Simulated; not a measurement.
Entries from a set of simulations; values are calculated unless marked as measured. Some values are withheld and marked by numbers in brackets.

## How Cr(110) screens a field

The cell holds 7 atoms: 7 Cr. Its edges and angles: a = 2.494 Å, b = 2.494 Å, c = 30.219 Å, α = 90.0°, β = 90.0°, γ = 70.5°. Vacuum lies along c.

```
Cr
1.0
     2.03647   -1.44000    0.00000
     2.03647    1.44000    0.00000
     0.00000    0.00000   30.21881
Cr
7
Direct
  0.00000 0.00000 0.29783
  0.50000 0.50000 0.36522
  0.00000 0.00000 0.43261
  0.50000 0.50000 0.50000
  0.00000 0.00000 0.56739
  0.50000 0.50000 0.63478
  0.00000 0.00000 0.70217
```

| Item | Value |
| --- | --- |
| method | plane-wave DFT, PBE, built-in PAW (and 1 further level or step) |
| program | unnamed code |
| settings of one run | cutoff 420 eV, 22×22×1 k-mesh, Fermi-Dirac occupations, smearing width 0.1 eV, metal Cr, face 110, 7 layers |
| cost | 10 runs, 20 min in all on 4 threads of Intel Xeon Platinum 8175M at 2.50GHz (Skylake/Cascade Lake), shared host (the runs of this entry) |
| notes | This run has no spin polarisation, although Cr can carry a moment. The program’s warnings: xc potential rough in thin density. The atoms are held at bulk positions with the tabulated experimental lattice constant. The main runs have no spin polarisation; a magnetic state could lie lower and would change these results. |
| work function | 4.88 eV |
| image plane, upper face | [1] |
| induced electrons on the upper face over ε₀E | -1.00 |
| equivalent conductor thickness p/(ε₀AE) | 16.1 Å |
| inner field over outer field | -4.5e-4 |

Q: Give the missing entries.

[1] image plane, upper face (Cr(110)): 1.93 Å. The induced charge has its centre 1.93 Å outside the outermost atoms; this is the plane from which a capacitor's gap or an image potential counts.

[Logs are printed without paths, hosts, clocks, repeated set-up lines and the standing remarks that a program may print on its own settings, such as how far it seeks lower states.]

[Hosts, paths, dates, database ids (printed as entryN), source tags and the programs' standing remarks are cut or masked in the printed files.]

[Maps of the electrostatic potential energy from the program leave out the sawtooth potential of an applied field or a dipole correction, so their vacuum need not be flat; planar profiles and work functions include it.]
